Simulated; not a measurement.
# SnS2/SnS2 (1T bilayer): band gap by G0W0 on LDA

Wanted: the fundamental gap of SnS2/SnS2 (1T bilayer) with a many-body correction, and what it costs.

Method: LDA, then G0W0 on it, plane waves, PAW.

## 1. Starting point

The cell holds 6 atoms: 2 Sn and 4 S. Its edges and angles: a = 3.625 Å, b = 3.625 Å, c = 40.700 Å, α = 90.0°, β = 90.0°, γ = 120.0°. Regions: layer 1 (SnS2), 3 atoms (1 Sn and 2 S); layer 2 (SnS2), 3 atoms (1 Sn and 2 S). Vacuum lies along c.

Structure file:

```cif
data_structure
_symmetry_space_group_name_H-M 'P 1'
_symmetry_Int_Tables_number 1
_cell_length_a 3.6254
_cell_length_b 3.6254
_cell_length_c 40.7000
_cell_angle_alpha 90.000
_cell_angle_beta 90.000
_cell_angle_gamma 120.000
_cell_volume 463.26
loop_
_atom_site_label
_atom_site_type_symbol
_atom_site_fract_x
_atom_site_fract_y
_atom_site_fract_z
_atom_site_occupancy
Sn1 Sn 0.00000 0.00000 0.42848 1
S2 S 0.33333 0.66667 0.46450 1
S3 S 0.66667 0.33333 0.39254 1
Sn4 Sn 0.33333 0.66667 0.57152 1
S5 S 0.66667 0.33333 0.60746 1
S6 S 0.00000 0.00000 0.53550 1
```

The structure was relaxed with LDA. The runs that relaxed it are not among those shown. The Coulomb interaction is cut off across the vacuum.

## 2. Bands along the symmetry lines

Levels along a band path, at the cheap level, show where the edges lie and whether the meshes to come will hold them.

This step: DFT, LDA, plane waves, PAW; PAW set soft_1.

The input, input.yaml:

```yaml
crystal:
  lattice:
    - [3.6253644317, 0.0, 0.0]
    - [-1.8126822159, 3.1396576958, 0.0]
    - [0.0, 0.0, 40.7]
  atoms:
    - { symbol: Sn, position: [0.0, 0.0, 0.4284781192] }
    - { symbol: S, position: [0.3333333333, 0.6666666667, 0.4644978427] }
    - { symbol: S, position: [0.6666666667, 0.3333333333, 0.3925396958] }
    - { symbol: Sn, position: [0.3333333333, 0.6666666667, 0.5715218808] }
    - { symbol: S, position: [0.6666666667, 0.3333333333, 0.6074603042] }
    - { symbol: S, position: [0.0, 0.0, 0.5355021573] }
  periodic: [true, true, false]
kpoints:
  mp_grid: { grid: [6, 6, 1] }
  band_path:
    path:
      - [0, 0, 0]
      - [0.5, 0, 0]
      - [0.3333333333333, 0.3333333333333, 0]
      - [0, 0, 0]
    npoints: 10
hamiltonian:
  xc: lda
  pseudopotentials: { kind: paw, paw: { folder: soft_1 }, xc_functional: pbe }
scf:
  occupations: { method: fermi_dirac, width: 0.02 }
  n_extra_bands: 6
output:
  eigenvalues: true
  write_density: true
  write_potential: true
  elf: true
  volumetric_format: npy
```

Launch:

```console
> dft run input.yaml --threads 4 --pin off --max-ram 17510MiB --backend cpu --events-out ev --progress --plain --runs-dir out
```

Numbers of over 12 decimals in the logs are rounded to 6 here.

The program printed:

```text
scf.n_extra_bands = 6 over 26 filled bands (N_el = 52.0): the run solves 32 bands
Engine: dft, aarch64-unknown-linux-gnu
Pseudopotentials: kind: paw
Pseudopotential: Sn, paw, valence charge 14, recommended cutoff 420 eV (normal), soft_1/Sn.paw
Pseudopotential: S, paw, valence charge 6, recommended cutoff 420 eV (normal), soft_1/S.paw
Functional definition: SPW92
  exchange = slater_x
  correlation = pw_c
Crystal: 6 atoms, lattice volume = 463.264 Å³
Basis set: ecut = 420 eV, 8933 PW (Γ)
Bands: 32, of which v1, the nominal top of the filled ones, is band 26 counted from 1 (25 counted from 0)
Symmetry: 12 space group operations
Space group: P-3m1 (ITA 164), of the structure as read, at distance tolerance 7.7e-5 Å
k-points: 7 of 36
Non-local potential: Sn, projectors of the file, l = 0: 2, l = 1: 2, l = 2: 2, l = 3: 1
Non-local potential: S, projectors of the file, l = 0: 2, l = 1: 2, l = 2: 1
PAW form: soft (Blöchl's): semilocal exchange-correlation on the pseudo side does not see the compensation charge
PAW frozen core: Sn, regenerated for the run's functional, and the local potential with it (the file was generated under x = pbe(κ = 0.804, μ = 0.219515), c = pbe(β = 0.066725))
PAW frozen core: S, regenerated for the run's functional, and the local potential with it (the file was generated under x = pbe(κ = 0.804, μ = 0.219515), c = pbe(β = 0.066725))
PAW one-centre angular grid: Sn, 590 points (default); XC on 64 Gauss nodes
PAW one-centre angular grid: S, 110 points (default); XC on 64 Gauss nodes
Initial density: superposition of atomic densities (neutral atoms: chi_scale 0, normalization atom)
Initial wavefunctions: pseudopotential atomic-orbital guess
Functional: x = slater, c = lda
SCF iter   1: F=—  HF=-15240.579145 eV  |F-HF|=—  |Δ(HF+E_count)|=         —  Δρ=2.07e-2  dr2=2.99e0  ethr=3.10e-3  ⟨swp⟩=18.6  Hψ=1956  notcnv=0
preconditioner: auto → Resta (q_TF=auto, 1.895 Å⁻¹)  ε∞=1.7  [insulator: Δε(μ)=1.688 eV  Ē_g=15.142 eV  σ=0.020 eV  W_gap=1.00  n_scr=24 (ndim 8)  ℏωp=12.4 eV  f_vac=0.693  D(μ)=0.00/eV (n_scr^D=0)  ε∞_Penn≈1.7  vacuum switching on, ρ_ref=1.7e-2 e/Å³]
SCF iter   2: F=—  HF=-15239.628760 eV  |F-HF|=—  |Δ(HF+E_count)|=   9.50e-1  Δρ=8.18e-3  dr2=2.63e-1  ethr=3.10e-3  ⟨swp⟩=4.9  Hψ=572  notcnv=0  defer=12
SCF iter   3: F=—  HF=-15239.574324 eV  |F-HF|=—  |Δ(HF+E_count)|=   5.44e-2  Δρ=3.84e-3  dr2=5.97e-2  ethr=5.06e-4  ⟨swp⟩=4.0  Hψ=457  notcnv=0  defer=12
SCF iter   4: F=—  HF=-15239.576567 eV  |F-HF|=—  |Δ(HF+E_count)|=   2.24e-3  Δρ=1.81e-3  dr2=1.01e-1  ethr=1.15e-4  ⟨swp⟩=4.9  Hψ=494  notcnv=0  defer=12
SCF iter   5: F=—  HF=-15239.566025 eV  |F-HF|=—  |Δ(HF+E_count)|=   1.05e-2  Δρ=8.04e-4  dr2=1.01e-2  ethr=1.15e-4  ⟨swp⟩=3.7  Hψ=341  notcnv=0  defer=12
SCF iter   6: F=—  HF=-15239.565038 eV  |F-HF|=—  |Δ(HF+E_count)|=   9.87e-4  Δρ=2.09e-4  dr2=4.64e-4  ethr=1.94e-5  ⟨swp⟩=2.9  Hψ=335  notcnv=0  defer=12
SCF iter   7: F=—  HF=-15239.565030 eV  |F-HF|=—  |Δ(HF+E_count)|=   7.70e-6  Δρ=4.93e-5  dr2=7.66e-6  ethr=8.92e-7  ⟨swp⟩=3.7  Hψ=504  notcnv=0  defer=12
SCF iter   8: F=—  HF=-15239.565122 eV  |F-HF|=—  |Δ(HF+E_count)|=   9.21e-5  Δρ=1.68e-5  dr2=6.85e-7  ethr=1.47e-8  ⟨swp⟩=4.1  Hψ=613  notcnv=0  defer=12
SCF iter   9: F=-15239.565122 eV  HF=-15239.565122 eV  |F-HF|=2.15e-8  |Δ(HF+E_count)|=   1.94e-7  Δρ=2.85e-6  dr2=3.91e-8  ethr=1.92e-10  ⟨swp⟩=17.3  Hψ=1082  notcnv=0
SCF 1 converged in 9 iterations: F = -15239.565122 eV  dr2 = 3.91e-8
  greatest PAW one-centre occupation: 0.995 electrons in one spin orbital (limit 2), on the Sn atom at site 3 (counted from 0), in its partial waves of l = 2
NSCF: frozen V_eff on 31 k-points
WARN: The output density's exchange-correlation potential varies sharply where the density is thin. Do not read a vacuum level from v_tot or v_xc, or from such a field of the output density. On a cell that repeats whose density bears no net charge and no dipole along the vacuum's axis use v_es (v_loc + v_h of the components); under efield.dipole_correction with no amplitude use v_es + v_field, which holds any externa [...]
SCF converged after 9 iterations
Free energy (F): -15239.565122 eV
Harris-Foulkes:  -15239.565122 eV  (|F-HF|=2.15e-8)
Internal energy: -15239.565122 eV  (E = F + TS)
E sigma→0 (E₀):  -15239.565122 eV
Fermi energy:    -6.252077 eV
--- Per-component energies (eV) ---
  E_band       = -928.223180
  E_kinetic    = 764.274361
  E_local      = -144835.319355  (includes V_loc(G=0)·N_el)
  E_nonlocal   = 442.628417
  E_hartree    = 71945.789521
  E_xc         = -601.469580
  E_vxc        = -492.740833  (∫ρ·V_xc dr)
  E_paw        = -10763.080793  (= ΣΔE_a)
  E_vpaw       = -698.660347  (= ΣTr[D̂ρ^β])
  E_aug_tail   = 0.000563  (compensation charges beyond the density's cutoff)
  E_ewald      = 67806.149171
  E_core_change = 1.462573  (= ΣΔE_core)
  E_smearing   = -0.000000  (= −TS)
  E_closure    = -0.000000  (closes the sum)
  Σ components = -15239.565122   (vs F -15239.565122, Δ=0.00e0)
--- Band table (eV; the first three rows and the last of 7) ---
  k-point 0: bands = [... 22 lower, -7.0363, -7.0363, -6.9598, -6.9598, -4.6833, -3.9949, -3.2691, -3.1512, ... 2 higher]
  k-point 1: bands = [... 22 lower, -7.9030, -7.1167, -6.9793, -6.8517, -3.9634, -3.8829, -2.4338, -2.1228, ... 2 higher]
  k-point 2: bands = [... 22 lower, -7.7701, -7.1761, -7.1184, -6.9931, -5.0593, -4.7547, -2.2182, -1.9362, ... 2 higher]
  k-point 6: bands = [... 22 lower, -7.7645, -7.6661, -7.6661, -7.4735, -4.2044, -4.2044, -1.3817, -0.8742, ... 2 higher]
```

Run time: 7.2 s. Hardware: 4 threads of Arm Neoverse V1, shared host; peak memory 0.76 GiB.

Reading the cycles: dr2 is the Hartree energy of the density residual (eV), the measure of convergence; HF is the Harris–Foulkes estimate of the energy, which meets the free energy F at convergence.

Numbers from this step:

| Property | Result |
| --- | --- |
| filled bands | 26 |
| gap | 1.180 eV |
| valence top at | k = (0.150, 0.000, 0.000) |
| conduction bottom at | M |
| least direct gap | 1.420 eV |
| cell height | 40.7 Å |
| thickness between outer atoms | 8.747 Å |
| ionisation potential (top face) | 6.850 eV |
| electron affinity (top face) | 5.670 eV |

The gap is indirect, with the least direct gap 0.24 eV higher.

The electronic bands at the labelled points (eV, zero at the top of the highest nominally filled band):

```
  point  band 23  band 24  band 25  band 26  band 27  band 28  band 29  band 30
      Γ    -0.19    -0.19    -0.11    -0.11     2.17     2.85     3.58     3.70
halfway    -1.02    -0.25    -0.22    -0.06     2.40     2.58     4.65     5.00
      M    -0.96    -0.44    -0.28    -0.24     1.18     1.64     4.45     4.61
halfway    -1.01    -0.96    -0.61    -0.32     2.05     2.48     5.45     5.60
      K    -0.91    -0.82    -0.82    -0.62     2.65     2.65     5.47     5.98
halfway    -1.10    -0.78    -0.69    -0.04     2.74     2.96     5.32     5.52
      Γ    -0.19    -0.19    -0.11    -0.11     2.17     2.85     3.58     3.70
```

Electrostatic potential energy in the ca plane at fractional y = 0.000, with atoms of Sn and S within 0.2 Å of it. With pseudopotentials it is smooth inside the atoms' cores, unlike the true potential.

Values in eV, 5 rows by 16 columns, each cell a mean:
```
  0   0   0   0   0   0  -1  -6 -25 -25  -5  -1 -15 -34  -8  -3
  0   0   0   0   0   0  -1  -5 -11 -11  -5  -1  -3  -7  -9  -7
  0   0   0   0   0   0  -2  -7  -5  -5  -7  -2  -1  -4 -13 -10
  0   0   0   0   0   0  -1  -5 -17 -16  -5  -1  -4 -13  -8  -6
  0   0   0   0   0   0  -1  -6 -22 -22  -6  -1 -18 -37 -10  -3
```
Columns run along c (16.0 Å, from fractional 0.21 to 0.61 of the cell; values clipped at the 3rd and 97th percentile), rows up along a (3.6 Å). Atoms in or near the plane, at fractional coordinates: Sn at (0.43, 0.00), S at (0.54, 0.00).

Valence density in the ca plane at fractional y = 0.000, with atoms of Sn and S within 0.2 Å of it. It is the smooth field of the valence electrons, not physical close to the nuclei.

Ten steps, logarithmic in the rise over the least value, from '0' (0 e/Å³) to '9' (11 e/Å³), each cell a mean:
```
00000000000000000000125898631100124544432100
00000000000000000001123566422100013444432111
00000000000000000011222233222210011233322222
00000000000000000012332212223221000111222333
00000000000000000012332211223221000011223333
00000000000000000012222222222211001122222223
00000000000000000001223344322110012344322211
00000000000000000000124787521100023455432111
00000000000000000000125899731000124534532100
```
Columns run along c (16.0 Å, from fractional 0.21 to 0.61 of the cell), rows up along a (3.6 Å). Atoms in or near the plane, at fractional coordinates: Sn at (0.43, 0.00), S at (0.54, 0.00).

## 3. One-shot GW

G0W0 replaces the xc potential by the self-energy, built once from these orbitals. Only a window of levels is corrected, while the sums run over the empty bands that the input names. This step takes PAW set soft_1 files.

This step: G0W0 on LDA, plane waves, PAW; PAW set soft_1.

input.yaml, the sections that differ from step 2:

```yaml
kpoints:
  mp_grid: { grid: [6, 6, 1] }
scf:
  occupations: { method: fixed }
  convergence: { dr2_threshold: 1.0e-10 }
gw:
  n_empty_bands: 683
  ecut_chi: 75.0
  qp_bands: [v2, c2]
  qp_kpoints: band_edges
  screening: { model: contour_deformation }
# crystal, hamiltonian: as in step 2
# output: removed
```

The program printed:

```text
[...]
Crystal: 6 atoms, lattice volume = 463.264 Å³
Basis set: ecut = 420 eV, 8933 PW (Γ)
Bands: 32, of which v1, the nominal top of the filled ones, is band 26 counted from 1 (25 counted from 0)
Symmetry: 12 space group operations
[...]
k-points: 7 of 36
[...]
SCF iter   1: F=—  HF=-15240.578881 eV  |F-HF|=—  |Δ(HF+E_count)|=         —  Δρ=2.06e-2  dr2=2.99e0  ethr=3.10e-3  ⟨swp⟩=8.0  Hψ=1268  notcnv=0  defer=28
[...]
SCF iter  13: F=-15239.565122 eV  HF=-15239.565122 eV  |F-HF|=2.91e-11  |Δ(HF+E_count)|=  4.00e-11  Δρ=2.55e-8  dr2=3.74e-12  ethr=1.00e-12  ⟨swp⟩=4.0  Hψ=541  notcnv=0
SCF 1 converged in 13 iterations: F = -15239.565122 eV  dr2 = 3.74e-12
[...]
NSCF: frozen V_eff on 7 k-points
G₀W₀ screening: q 1/7
[... further progress lines ...]
SCF converged after 13 iterations
Free energy (F): -15239.565122 eV
[...]
Internal energy: -15239.565122 eV  (E = F + TS)
E sigma→0 (E₀):  -15239.565122 eV
Fermi energy:    -6.851648 eV
[...]
--- Band table (eV; the first three rows and the last of 7) ---
  k-point 0: bands = [... 22 lower, -7.0363, -7.0363, -6.9598, -6.9598, -4.6833, -3.9949, -3.2691, -3.1512, ... 2 higher]
  k-point 1: bands = [... 22 lower, -7.9030, -7.1167, -6.9793, -6.8516, -3.9634, -3.8829, -2.4339, -2.1228, ... 2 higher]
  k-point 2: bands = [... 22 lower, -7.7701, -7.1761, -7.1184, -6.9931, -5.0593, -4.7547, -2.2182, -1.9362, ... 2 higher]
  k-point 6: bands = [... 22 lower, -7.7645, -7.6661, -7.6661, -7.4734, -4.2044, -4.2044, -1.3817, -0.8742, ... 2 higher]
--- G₀W₀: contour deformation, 7 samples at zero and on the imaginary axis and 2 off it, 36 q-points, 683 empty bands' worth ---
  eigenvalues of the whole cell's RPA ε∞ on this k-mesh (on a slab, of 1 + 4πα/V) = 1.2308, 3.2575, 3.2575; static W/v taken at q = 0 is 0.469353
  gw.qp_kpoints: band_edges: 6 of 7 stored k-points solved, in 1 pass; an edge of the gap read off the rows below is read off those points alone
    valence top: of the k-points left out ik 6 came nearest to being solved in a further pass, in band 26 (counted from 1, as in the quasiparticle table): it holds the edge there only if its correction is more favourable than any solved in that band by at least 0.620 eV; those differ by 0.086 eV
    conduction bottom: of the k-points left out ik 6 came nearest to being solved in a further pass, in band 27 (counted from 1, as in the quasiparticle table): it holds the edge there only if its correction is more favourable than any solved in that band by at least 1.465 eV; those differ by 0.123 eV
    ik  band        ε_KS         Σx   Σc(E_QP)       V_xc       Z   E_QP_lin       E_QP  E_QP is
     0    25     -6.9598   -18.3914     1.8064   -16.2530  0.7349    -7.2941    -7.2918  root
     0    26     -6.9598   -18.3914     1.8064   -16.2530  0.7349    -7.2941    -7.2918  root
     0    27     -4.6833   -11.6891    -3.2410   -15.8161  0.7759    -3.7852    -3.7974  root
     0    28     -3.9949   -11.9423    -3.4141   -16.2874  0.7667    -3.0466    -3.0638  root
     1    25     -6.9793   -18.2652     1.8623   -16.0571  0.7333    -7.3277    -7.3251  root
     1    26     -6.8516   -18.3482     1.8096   -16.2047  0.7357    -7.1879    -7.1856  root
     1    27     -3.9634   -11.7444    -3.5321   -16.2105  0.7553    -3.0110    -3.0295  root
     1    28     -3.8829   -11.7457    -3.5677   -16.2570  0.7540    -2.9196    -2.9394  root
     2    25     -7.1184   -18.1005     2.1827   -15.4854  0.7306    -7.5554    -7.5508  root
     2    26     -6.9931   -18.3068     1.8807   -16.0713  0.7335    -7.3507    -7.3480  root
     2    27     -5.0593   -10.5944    -3.2586   -14.7055  0.7676    -4.1945    -4.2069  root
     2    28     -4.7547   -10.6994    -3.3956   -14.9760  0.7647    -3.8587    -3.8737  root
     3    25     -7.1277   -18.1940     2.1884   -15.5673  0.7295    -7.5709    -7.5660  root
     3    26     -7.0895   -18.3048     1.9241   -16.0155  0.7320    -7.4577    -7.4547  root
     3    27     -5.6698   -10.4183    -3.0667   -14.2963  0.7708    -4.8491    -4.8586  root
     3    28     -5.2070   -10.7285    -3.2367   -14.8199  0.7669    -4.3400    -4.3524  root
     4    25     -7.5414   -17.7580     2.2934   -15.0121  0.7230    -8.0003    -7.9939  root
     4    26     -6.8856   -18.2624     2.0678   -15.7921  0.7335    -7.2916    -7.2880  root
     4    27     -4.1113   -11.7240    -3.4980   -16.1539  0.7515    -3.1593    -3.1795  root
     4    28     -3.8895   -11.8110    -3.5996   -16.3518  0.7467    -2.9261    -2.9483  root
     5    25     -7.5013   -17.8325     2.2733   -15.1061  0.7220    -7.9607    -7.9543  root
     5    26     -7.0724   -18.1873     2.1275   -15.6419  0.7304    -7.4945    -7.4903  root
     5    27     -4.6760   -11.1470    -3.2985   -15.3233  0.7590    -3.7832    -3.7983  root
     5    28     -4.2820   -11.5388    -3.4416   -15.8908  0.7522    -3.3526    -3.3715  root
```

Elapsed: 10 min, on 4 threads; peak memory 5.3 GiB; 40 min of CPU time.

This step gave:

```yaml
bands_summed: 709
plane_waves_in_the_screening_matrix: 723
q_points_in_the_mesh: 36
g0w0_gap_on_the_mesh: 2.327 eV
k_of_the_valence_top: 0, 0.1667, 0
k_of_the_conduction_bottom: 0, -0.5, 0
starting_gap_on_the_mesh: 1.182 eV
z_at_the_valence_top: 0.7357
z_at_the_conduction_bottom: 0.7708
least_direct_g0w0_gap_on_the_computed_points: 2.596 eV
```

The gap on the mesh goes from 1.18 eV to 2.33 eV, a correction of +1.15 eV. Between the two edge states, bare exchange in place of the xc potential would open the gap by 6.02 eV, and correlation takes back 4.88 eV.

(Continued in part 2 of 2.)

[Paths, hosts, dates, memory and timing lines, banners, echoed tables and standing remarks are left out of the program output.]

[Logs are printed without paths, hosts, clocks, repeated set-up lines and the standing remarks that a program may print on its own settings, such as how far it seeks lower states.]

[Runs of the session that timed out or met a known fault of the program may be left out.]

[Cells called generated may have been cut or substituted from an entry of the Crystallography Open Database or the Materials Project.]

[Hosts, paths, dates, database ids (printed as entryN), source tags and the programs' standing remarks are cut or masked in the printed files.]
